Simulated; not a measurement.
# 1T-SiTe2 monolayer in a perpendicular field, part 2 of 2

Aim: how the 1T-SiTe2 monolayer screens a field along its normal, and what the field does to its bands. A positive field points along +c.

Plane-wave DFT, PBE-D3(BJ), built-in PAW (set soft_1); PAW set soft_1.

So far. Step 2 (Relaxing the slab): The lattice constant a goes from 3.423 to 3.751 Å.

### Step 3. Single point, field 0

A sawtooth potential applies the field, turning back in the middle of the vacuum. With the dipole correction the typed value is the field outside the slab. The induced dipole is small, so the SCF threshold is tight.

The cell differs from the one that the last finished run ended in (c 36.421 → 21.249 Å).

The input, input.yaml:

```yaml
crystal:
  lattice:
    - [3.7513444187, 0.0, 0.0]
    - [-1.8756722094, 3.248759565, 0.0]
    - [0.0, 0.0, 21.2490833743]
  atoms:
    - { symbol: Te, position: [0.6666666667, 0.3333333333, 0.4235476816] }
    - { symbol: Si, position: [0.0, 0.0, 0.5] }
    - { symbol: Te, position: [0.3333333333, 0.6666666667, 0.5764523184] }
kpoints:
  mp_grid: { grid: [18, 18, 1] }
  band_path:
    path: [[0, 0, 0], [0.5, 0, 0], [0.33333333, 0.33333333, 0], [0, 0, 0]]
    npoints: 16
hamiltonian:
  xc: pbe
  dispersion: d3bj
  pseudopotentials: { kind: paw, paw: { folder: soft_1 } }
scf:
  occupations: { method: fermi_dirac, width: 0.02585 }
  convergence: { dr2_threshold: 1.0e-10 }
efield:
  axis: 3
  dipole_correction: true
  ramp_position: 0.97
  ramp_width: 0.06
  amplitude: 0
output:
  dos: { projected: true, e_range: [-6, 5] }
  write_potential: true
  write_density: true
  volumetric_format: npy
  elf: true
```

The run is started by

```console
dft run input.yaml --threads 2 --pin off --max-ram 3072MiB --backend cpu --events-out ev --progress --plain --runs-dir out
```

Numbers of over 12 decimals in the logs are rounded to 6 here.

The log of the run:

```text
[...]
Crystal: 3 atoms, lattice volume = 258.967 Å³
Basis set: ecut = 420 eV, 5111 PW (Γ)
Bands: 22, of which v1, the nominal top of the filled ones, is band 18 counted from 1 (17 counted from 0)
Symmetry: 6 space group operations
k-points: 37 of 324 (time reversal used)
[...]
SCF iter   1: F=—  HF=-14596.782118 eV  |F-HF|=—  |Δ(HF+E_count)|=         —  Δρ=1.17e-2  dr2=5.94e-1  ethr=1.58e-3  p=0.000 e·Å  D=2.00e-14 V/Å  ΔV_dip=-0.00 eV  dr2_dipole=6.35e-12  V_vac-E_F(+/−)=5.49/5.49 eV  ⟨swp⟩=1.0  Hψ=6736  notcnv=0
efield: sawtooth ramp at fractional position 0.9700 (set: `efield.ramp_position`, or a place that a band, a saddle search or an elastic batch's reference lends), width 0.0600; the density the first Hamiltonian is built on has a dipole p = 0.000 e·Å; the dipole correction subtracts the counter field D = 2.00e-14 V/Å, which shifts the + side's vacuum level by -0.00 eV against the − side's; the planar-averaged density in the ramp window peaks in size at 6.0e-7 e/Å³
[...]
SCF iter   2: F=—  HF=-14596.748770 eV  |F-HF|=—  |Δ(HF+E_count)|=   3.33e-2  Δρ=5.05e-3  dr2=3.18e-1  ethr=1.58e-3  p=-0.000 e·Å  D=-2.37e-6 V/Å  ΔV_dip=0.00 eV  dr2_dipole=2.13e-11  V_vac-E_F(+/−)=4.30/4.30 eV  ⟨swp⟩=4.9  Hψ=2298  notcnv=0
[...]
SCF iter   9: F=-14596.693239 eV  HF=-14596.693239 eV  |F-HF|=8.37e-11  |Δ(HF+E_count)|=   1.85e-9  Δρ=1.29e-7  dr2=3.61e-11  ethr=1.00e-12  p=-0.000 e·Å  D=-2.35e-7 V/Å  ΔV_dip=0.00 eV  dr2_dipole=3.03e-12  V_vac-E_F(+/−)=4.78/4.78 eV  ⟨swp⟩=5.9  Hψ=3330  notcnv=0
SCF 1 converged in 9 iterations: F = -14596.693239 eV  dr2 = 3.61e-11
[...]
NSCF: frozen V_eff on 49 k-points
efield: sawtooth ramp at fractional position 0.9700 (kept from the solve that this one continues, or follows in the run), width 0.0600; the density the first Hamiltonian is built on has a dipole p = -0.000 e·Å; the dipole correction subtracts the counter field D = -2.35e-7 V/Å, which shifts the + side's vacuum level by +0.00 eV against the − side's; the planar-averaged density in the ramp window peaks in size at 7.1e-7 e/Å³
WARN: The output density's exchange-correlation potential varies sharply where the density is thin. Do not read a vacuum level from v_tot or v_xc, or from such a field of the output density. On a cell that repeats whose density bears no net charge and no dipole along the vacuum's axis use v_es (v_loc + v_h of the components); under efield.dipole_correction with no amplitude use v_es + v_field, which holds any externa [...]
SCF converged after 9 iterations
Free energy (F): -14596.693239 eV
[...]
Internal energy: -14596.690541 eV  (E = F + TS)
E sigma→0 (E₀):  -14596.691890 eV
Entropy (-TS):   -0.002698 eV (-0.899 meV/atom)
Fermi energy:    -0.468598 eV
Dipole field:    D = 0.000002 V/Å  (p = 0.000003 e·Å, saw-weighted, corrected)
Work function:   Φ+ = 4.7752 eV   Φ− = 4.7753 eV
Levels:          The Fermi level and band energies are counted from a zero that moves with the ramp; work functions are not
[...]
--- Band table (eV; the first three rows and the last of 37) ---
  k-point 0: bands = [... 14 lower, -0.9928, -0.9928, -0.3975, -0.3975, 0.9941, 2.7257, 2.8532, 2.8532]
  k-point 1: bands = [... 14 lower, -1.5013, -1.1924, -0.6132, -0.2927, 1.3055, 2.6849, 2.9019, 3.0302]
  k-point 2: bands = [... 14 lower, -2.3762, -1.5657, -1.2070, -0.2003, 1.6131, 2.5103, 3.0610, 3.5660]
  k-point 36: bands = [... 14 lower, -5.0317, -4.8853, -1.9609, -1.9609, 0.1176, 3.5515, 3.5515, 4.1032]
```

Wall time 19 s (2 threads of Intel Xeon Platinum 8259CL at 2.50GHz (Skylake/Cascade Lake), shared host); peak memory 0.62 GiB.

Reading the cycles: dr2 is the Hartree energy of the density residual (eV), the measure of convergence; HF is the Harris–Foulkes estimate of the energy, which meets the free energy F at convergence.

This step gave:

| Property | Result |
| --- | --- |
| energy at zero smearing | -14596.6919 eV |
| work function, upper face | 4.775 eV |
| dipole along the normal | 2.61e-6 e·Å |

Running mean over a fixed 2.5 Å (it still follows the layers) of the planar mean; the ramp of the sawtooth is left out. Table of electron's electrostatic potential energy less the Fermi level by z:

z (Å), electron's electrostatic potential energy less the Fermi level (eV) and a bar from the least value:
```
      3.0       4.78 ##############################
      3.5       4.78 ##############################
      4.0       4.77 ##############################
      4.5       4.77 ##############################
      5.0       4.77 ##############################
      5.5       4.76 ##############################
      6.0       4.71 ##############################
      6.5       4.51 #############################
      7.0       3.69 ###########################
      7.5       1.75 #####################
      8.0      -0.29 ###############
      8.5      -2.45 #########
      9.0      -4.21 ####
      9.5      -5.51 
     10.0      -5.61 
     10.5      -5.61 
     11.0      -5.56 
     11.5      -5.67 
     12.0      -4.99 ##
     12.5      -3.34 #######
     13.0      -1.40 ############
     13.5       0.74 ##################
     14.0       2.80 ########################
     14.5       4.24 ############################
     15.0       4.64 ##############################
     15.5       4.74 ##############################
     16.0       4.77 ##############################
     16.5       4.77 ##############################
     17.0       4.77 ##############################
     17.5       4.78 ##############################
     18.0       4.78 ##############################
```

The density of states has structure finer than the step of the table below, so its rows give means over 0.25 eV, whole bins alone (the curve runs from -6 to 1.99 eV). Peaks (eV: height): -3.240: 4.26, -2.000: 3.97, -1.860: 4.13, -1.700: 3.06, -1.510: 5.98, -1.400: 4.82, -0.870: 4.49.

Density of states against energy, zero at the Fermi level; means over each step:

| energy (eV) | density of states (states/eV a cell) |
| --- | --- |
| -5.75 | 0 |
| -5.50 | 0.467 |
| -5.25 | 1.26 |
| -5.00 | 1.85 |
| -4.75 | 0.987 |
| -4.50 | 0.978 |
| -4.25 | 1.14 |
| -4.00 | 1.38 |
| -3.75 | 1.66 |
| -3.50 | 1.80 |
| -3.25 | 2.93 |
| -3.00 | 2.21 |
| -2.75 | 1.58 |
| -2.50 | 1.18 |
| -2.25 | 1.09 |
| -2.00 | 2.44 |
| -1.75 | 2.48 |
| -1.50 | 3.48 |
| -1.25 | 2.24 |
| -1.00 | 2.03 |
| -0.75 | 2.33 |
| -0.50 | 1.70 |
| -0.25 | 1.49 |
| 0.00 | 1.40 |
| 0.25 | 1.02 |
| 0.50 | 0.779 |
| 0.75 | 1.70 |
| 1.00 | 0.971 |
| 1.25 | 0.764 |
| 1.50 | 0.658 |
| 1.75 | 0.631 |

Projected DOS per atom over height of the atomic layer and energy from the Fermi level. Layers: Te Si Te from below.

Values in states/eV, 22 rows by 3 columns, each cell a mean:
```
0.21 0.23 0.21
0.21 0.22 0.21
0.28 0.28 0.28
0.47 0.44 0.47
0.26 0.22 0.26
0.60 0.20 0.60
0.65 0.16 0.65
1.05 0.15 1.05
0.88 0.16 0.88
1.55 0.33 1.55
1.10 0.38 1.10
0.54 0.35 0.54
0.40 0.44 0.40
0.63 0.64 0.63
0.96 0.77 0.96
0.54 0.55 0.54
0.46 0.46 0.46
0.37 0.35 0.37
0.33 0.34 0.33
0.54 0.62 0.54
0.19 0.24 0.19
0.00 0.00 0.00
```
Columns: height of the atomic layer (Å) from 9 to 12.2; rows upwards: energy from the Fermi level (eV) from -5.96 to 1.96.

The electronic bands at the labelled points (eV, zero at the Fermi level):

| point | band 15 | band 16 | band 17 | band 18 | band 19 | band 20 | band 21 | band 22 |
| --- | --- | --- | --- | --- | --- | --- | --- | --- |
| Γ | -0.52 | -0.52 | 0.07 | 0.07 | 1.46 | 3.19 | 3.32 | 3.32 |
| halfway | -2.61 | -2.02 | -1.52 | 0.00 | 0.88 | 3.56 | 4.19 | 4.21 |
| M | -3.05 | -2.76 | -1.55 | -0.52 | -0.46 | 2.86 | 3.61 | 4.25 |
| halfway | -3.99 | -3.29 | -1.51 | -1.43 | 0.64 | 3.56 | 3.67 | 4.66 |
| K | -4.56 | -4.42 | -1.49 | -1.49 | 0.59 | 4.02 | 4.02 | 4.57 |
| halfway | -3.74 | -2.12 | -1.46 | -0.87 | 1.68 | 3.14 | 4.42 | 4.55 |
| Γ | -0.52 | -0.52 | 0.07 | 0.07 | 1.46 | 3.19 | 3.32 | 3.32 |

The electronic bands as a text plot (rows in eV, shown from -8.0 to 3.3 only):

```
    3.1 |*******        *********            ********************
    2.6 |
    2.1 |   ***                                          ******
    1.7 |***   **                                  ******      **
    1.2 |        **                            ****
    0.7 |          **             *************
    0.3 |**********  ***        **                           ****
   -0.2 | **       ********** **                         *******
   -0.7 |******           *******               **********     **
   -1.2 |  *****     *****       **  ***  ******      *      **
   -1.6 |   *  ******     *******************      ***      *
   -2.1 |*************                       ****** *************
   -2.6 |      *   *  *********                  ***     *
   -3.0 |       *   ***************             *      ***
   -3.5 |        **              * ***       ***    ***
   -4.0 |          *              *** **  ************
   -4.5 |           **               ********    ***
   -4.9 |             ***            ***  *******
   -5.4 |                ************
   -5.9 |
   -6.3 |************                               *************
   -6.8 |            ***                         ***
   -7.3 |               **                      *
   -7.8 |                 ***********        ***
         Γ                   M           K                      Γ
```

Electrostatic potential energy in the ca plane at fractional y = 0.000, with atoms of Si within 0.2 Å of it. With pseudopotentials it is smooth inside the atoms' cores, unlike the true potential.

Values in eV, 6 rows by 16 columns, each cell a mean:
```
  4   4   4   4   4   4   3   0 -18 -18   0   3   4   4   4   4
  4   4   4   4   4   4   2  -1  -5  -5  -1   2   4   4   4   4
  4   4   4   4   4   4  -1  -7   0   0  -7  -1   4   4   4   4
  4   4   4   4   4   4   0  -5   0   0  -5   0   4   4   4   4
  4   4   4   4   4   4   2   0 -10 -10   0   2   4   4   4   4
  4   4   4   4   4   4   3   0 -18 -18   0   3   4   4   4   4
```
Columns run along c (16.0 Å, from fractional 0.09 to 0.84 of the cell; values clipped at the 3rd and 97th percentile), rows up along a (3.8 Å). Atoms in or near the plane, at fractional coordinates: Si at (0.50, 0.00).

ELF in the ca plane at fractional y = 0.000, with atoms of Si within 0.2 Å of it. It is the smooth field of the valence electrons, not physical close to the nuclei.

Ten even steps from '0' (0.00) to '9' (0.72), each cell a mean:
```
00000000000000000001258666774100000000000000
00000000000000001223469978985432100000000000
00000000000000024677788888887776531000000000
00000000000000247998777544677789853100000000
00000000000001258998776422577789974100000000
00000000000000258998777423677789963100000000
00000000000000135788788766787788642000000000
00000000000000012345679988986554310000000000
00000000000000000112369766884211000000000000
00000000000000000000257576673100000000000000
```
Columns run along c (16.0 Å, from fractional 0.09 to 0.84 of the cell), rows up along a (3.8 Å). Atoms in or near the plane, at fractional coordinates: Si at (0.50, 0.00).

Valence density in the ca plane at fractional y = 0.000, with atoms of Si within 0.2 Å of it. It is the smooth field of the valence electrons, not physical close to the nuclei.

Values in e/Å³, 6 rows by 16 columns, each cell a mean:
```
0.00 0.00 0.00 0.00 0.00 0.01 0.04 0.15 0.31 0.31 0.15 0.04 0.01 0.00 0.00 0.00
0.00 0.00 0.00 0.00 0.00 0.01 0.10 0.24 0.28 0.28 0.24 0.10 0.01 0.00 0.00 0.00
0.00 0.00 0.00 0.00 0.00 0.02 0.18 0.37 0.19 0.19 0.37 0.18 0.02 0.00 0.00 0.00
0.00 0.00 0.00 0.00 0.00 0.02 0.16 0.34 0.21 0.21 0.34 0.16 0.02 0.00 0.00 0.00
0.00 0.00 0.00 0.00 0.00 0.01 0.08 0.20 0.32 0.32 0.20 0.08 0.01 0.00 0.00 0.00
0.00 0.00 0.00 0.00 0.00 0.01 0.03 0.14 0.27 0.27 0.14 0.03 0.01 0.00 0.00 0.00
```
Columns run along c (16.0 Å, from fractional 0.09 to 0.84 of the cell), rows up along a (3.8 Å). Atoms in or near the plane, at fractional coordinates: Si at (0.50, 0.00).

The work function of the upper face is 4.78 eV.

### Step 4. Single point, field 0.1 V/Å

Edit input.yaml of step 3 so:

```diff
@@ -24,7 +24,6 @@
   dipole_correction: true
-  ramp_position: 0.97
-  ramp_width: 0.06
-  amplitude: 0
+  ramp_position: 0.9567
+  ramp_width: 0.0866
+  amplitude: 0.1
 output:
-  dos: { projected: true, e_range: [-6, 5] }
   write_potential: true
@@ -32,2 +31 @@
   volumetric_format: npy
-  elf: true
```

The log of the run:

```text
[...]
Crystal: 3 atoms, lattice volume = 258.967 Å³
Basis set: ecut = 420 eV, 5111 PW (Γ)
Bands: 22, of which v1, the nominal top of the filled ones, is band 18 counted from 1 (17 counted from 0)
Symmetry: 6 space group operations
k-points: 37 of 324 (time reversal used)
[...]
--- Band table (eV; the first three rows and the last of 37) ---
  k-point 0: bands = [... 14 lower, -0.9934, -0.9934, -0.3981, -0.3981, 0.9930, 2.7232, 2.8526, 2.8526]
  k-point 1: bands = [... 14 lower, -1.5019, -1.1930, -0.6138, -0.2933, 1.3043, 2.6833, 2.9013, 3.0260]
  k-point 2: bands = [... 14 lower, -2.3766, -1.5663, -1.2076, -0.2009, 1.6121, 2.5070, 3.0604, 3.5386]
  k-point 36: bands = [... 14 lower, -5.0320, -4.8859, -1.9666, -1.9563, 0.1170, 3.5466, 3.5548, 4.1024]
[key lines of the parts left out:]
SCF converged after 10 iterations
Free energy (F): -14596.695248 eV
Fermi energy:    -0.469185 eV
Dipole field:    D = 0.028077 V/Å  (p = 0.040182 e·Å, saw-weighted, corrected)
```

It took 19 s on 2 threads; peak memory 0.57 GiB; 37 s of CPU time.

The dipole is 0.0402 e·Å.

### Step 5. Atoms held, field -0.1 V/Å

Edit input.yaml of step 4 so:

```diff
@@ -26,3 +26,3 @@
   ramp_width: 0.0866
-  amplitude: 0.1
+  amplitude: -0.1
 output:
```

The log of the run:

```text
[...]
Crystal: 3 atoms, lattice volume = 258.967 Å³
Basis set: ecut = 420 eV, 5111 PW (Γ)
Bands: 22, of which v1, the nominal top of the filled ones, is band 18 counted from 1 (17 counted from 0)
Symmetry: 6 space group operations
k-points: 37 of 324 (time reversal used)
[...]
--- Band table (eV; the first three rows and the last of 37) ---
  k-point 0: bands = [... 14 lower, -0.9934, -0.9934, -0.3981, -0.3981, 0.9930, 2.7232, 2.8526, 2.8526]
  k-point 1: bands = [... 14 lower, -1.5019, -1.1930, -0.6138, -0.2933, 1.3043, 2.6833, 2.9013, 3.0260]
  k-point 2: bands = [... 14 lower, -2.3766, -1.5663, -1.2076, -0.2009, 1.6121, 2.5070, 3.0604, 3.5386]
  k-point 36: bands = [... 14 lower, -5.0320, -4.8859, -1.9666, -1.9563, 0.1170, 3.5466, 3.5548, 4.1024]
[key lines of the parts left out:]
SCF converged after 10 iterations
Free energy (F): -14596.695248 eV
Fermi energy:    -0.469185 eV
Dipole field:    D = -0.028077 V/Å  (p = -0.040182 e·Å, saw-weighted, corrected)
```

Elapsed: 19 s, on 2 threads; peak memory 0.59 GiB.

The dipole is -0.0402 e·Å.

### Step 6. Response, atoms held

This step: plane-wave DFT, PBE-D3(BJ), built-in PAW (set soft_1); response to a field along the normal, atoms held; PAW set soft_1.

The dipoles give the slope, and the difference of two potentials shows where the field is screened.

This step gave:

| Quantity | Value |
| --- | --- |
| equivalent conductor thickness p/(ε₀AE) | 5.966 Å |
| distance between the outer atoms | 3.249 Å |

The dipole of the cell by applied field:

| applied field (V/Å) | dipole of the cell (e·Å) |
| --- | --- |
| -0.1000 | -0.0402 |
| 0.0000 | 2.6e-6 |
| 0.1000 | 0.0402 |

Local field over the applied field, running mean. From the potentials at -0.1 and 0.1 V/Å; running mean over 2.5 Å. Local field over applied field against z:

| z (Å) | local field over applied field |
| --- | --- |
| 4.13 | 0.999 |
| 4.43 | 0.997 |
| 4.87 | 0.993 |
| 5.16 | 0.988 |
| 5.61 | 0.971 |
| 5.90 | 0.949 |
| 6.20 | 0.914 |
| 6.64 | 0.826 |
| 6.94 | 0.742 |
| 7.23 | 0.645 |
| 7.67 | 0.490 |
| 7.97 | 0.385 |
| 8.41 | 0.236 |
| 8.71 | 0.152 |
| 9.00 | 0.0896 |
| 9.44 | 0.0447 |
| 9.74 | 0.0332 |
| 10.03 | 0.0234 |
| 10.48 | 0.0129 |
| 10.77 | 0.0129 |
| 11.21 | 0.0234 |
| 11.51 | 0.0332 |
| 11.80 | 0.0447 |
| 12.25 | 0.0896 |
| 12.54 | 0.152 |
| 12.84 | 0.236 |
| 13.28 | 0.385 |
| 13.58 | 0.490 |
| 14.02 | 0.645 |
| 14.31 | 0.742 |
| 14.61 | 0.826 |
| 15.05 | 0.914 |
| 15.35 | 0.949 |
| 15.64 | 0.971 |
| 16.08 | 0.988 |
| 16.38 | 0.993 |
| 16.82 | 0.997 |
| 17.12 | 0.999 |

Electrons, planar mean, per unit field. Induced electron density against z:

z (Å), induced electron density (e/Å³ per V/Å) and a bar from the least value:
```
     4.13    0.00001 ###############
     4.43    0.00001 ###############
     4.87    0.00003 ###############
     5.16    0.00005 ###############
     5.61    0.00014 ################
     5.90    0.00025 ################
     6.20    0.00044 #################
     6.64    0.00097 ###################
     6.94    0.00158 ######################
     7.23    0.00238 #########################
     7.67    0.00342 ##############################
     7.97    0.00320 #############################
     8.41    0.00123 ####################
     8.71    0.00085 ###################
     9.00    0.00083 ###################
     9.44    0.00044 #################
     9.74    0.00002 ###############
    10.03   -0.00087 ###########
    10.48   -0.00056 #############
    10.77    0.00056 #################
    11.21    0.00087 ###################
    11.51   -0.00002 ###############
    11.80   -0.00044 #############
    12.25   -0.00083 ###########
    12.54   -0.00085 ###########
    12.84   -0.00123 ##########
    13.28   -0.00320 #
    13.58   -0.00342 
    14.02   -0.00238 #####
    14.31   -0.00158 ########
    14.61   -0.00097 ###########
    15.05   -0.00044 #############
    15.35   -0.00025 ##############
    15.64   -0.00014 ##############
    16.08   -0.00005 ###############
    16.38   -0.00003 ###############
    16.82   -0.00001 ###############
    17.12   -0.00001 ###############
```

By hand: between -0.1 and 0.1 V/Å the dipole changes by 0.08036 e·Å, a slope of 0.4018 e·Å²/V. A perfect conductor of thickness t has p = ε₀AEt, so t = 180.95 × 0.4018 / 12.187 = 5.97 Å (e/ε₀ = 180.95 V·Å, A in Å²).

The induced dipole is that of a conductor 5.97 Å thick.

### Step 7. What came out

| Item | Value |
| --- | --- |
| gap without field | none |
| work function, upper face | 4.78 eV |
| equivalent conductor thickness, atoms held | 5.97 Å |

In words: The induced dipole equals that of a perfect conductor 5.97 Å thick, while the outer atoms lie 3.25 Å apart. There is no gap over 0.03 eV, with or without the field. Spin-orbit coupling is left out, which matters for the bands of elements this heavy.

[Logs are printed without paths, hosts, clocks, repeated set-up lines and the standing remarks that a program may print on its own settings, such as how far it seeks lower states.]

[Hosts, paths, dates, database ids (printed as entryN), source tags and the programs' standing remarks are cut or masked in the printed files.]

[Maps of the electrostatic potential energy from the program leave out the sawtooth potential of an applied field or a dipole correction, so their vacuum need not be flat; planar profiles and work functions include it.]

[The density of states shown here was stored with 400 of the rows of the run's finer table, so its peaks can read low, often by over a quarter, or be missed, and its means over a window can be off by a tenth or more.]
